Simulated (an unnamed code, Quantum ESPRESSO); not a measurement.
# puckered PbS, 1 layer against a metal electrode: the electrode's level over the Fermi level at a withheld member of a series

How the rows were computed: Quantum ESPRESSO 7.5, PBE, GBRV ultrasoft. The slab is relaxed neutral under PBE-D3(BJ), then held. ESM with bc3: vacuum below and a metal electrode about 6 Å above the top atoms. Fermi-Dirac smearing of 0.004 Ry and a dense mesh. Charges are set per cell from the starting area. The series steps the charge of the slab (positive: electrons removed).

| charge of the slab | electrode's level over the Fermi level (eV) |
| --- | --- |
| 1 ×10¹³ e/cm² | 5.239 |
| 2 ×10¹³ e/cm² | 6.168 |
| 3 ×10¹³ e/cm² | 7.085 |
| 4.5 ×10¹³ e/cm² | 8.452 |
| 6 ×10¹³ e/cm² | 9.813 |
| 7 ×10¹³ e/cm² | 10.720 |

One more run was made and is withheld. What is the electrode's level over the Fermi level at 8 ×10¹³ e/cm²?

By hand: The rows at 6 ×10¹³ e/cm² and 7 ×10¹³ e/cm² give a slope of (10.720 − (9.813))/(7 − (6)) = 0.907, so a straight line gives 11.627 eV. A parabola through these and the row at 4.5 ×10¹³ e/cm² gives 11.627 eV.

What the calculation gave: 11.627 eV. The line misses by 0.000 and the parabola by 0.000 eV. Both misses are under 5 % of the step from the nearer row.

Caveats: Vacuum fills the gap; ions don't answer the charge; added electrons can spill towards the electrode at the most negative charges. Charges count on the starting cell, which the relaxation changed by some per cent. Members without a usable value, or on the other side of zero field or charge, are not listed.

Measured cost of this study's runs, whether or not they are used above (Quantum ESPRESSO's pw.x, SCF, PBE, PbS, 4 atoms, k-mesh 16×16×1, cutoff 40 Ry): 10 runs, 4.1 to 7.1 min each, on 4 MPI ranks of Arm Neoverse V1, shared host.
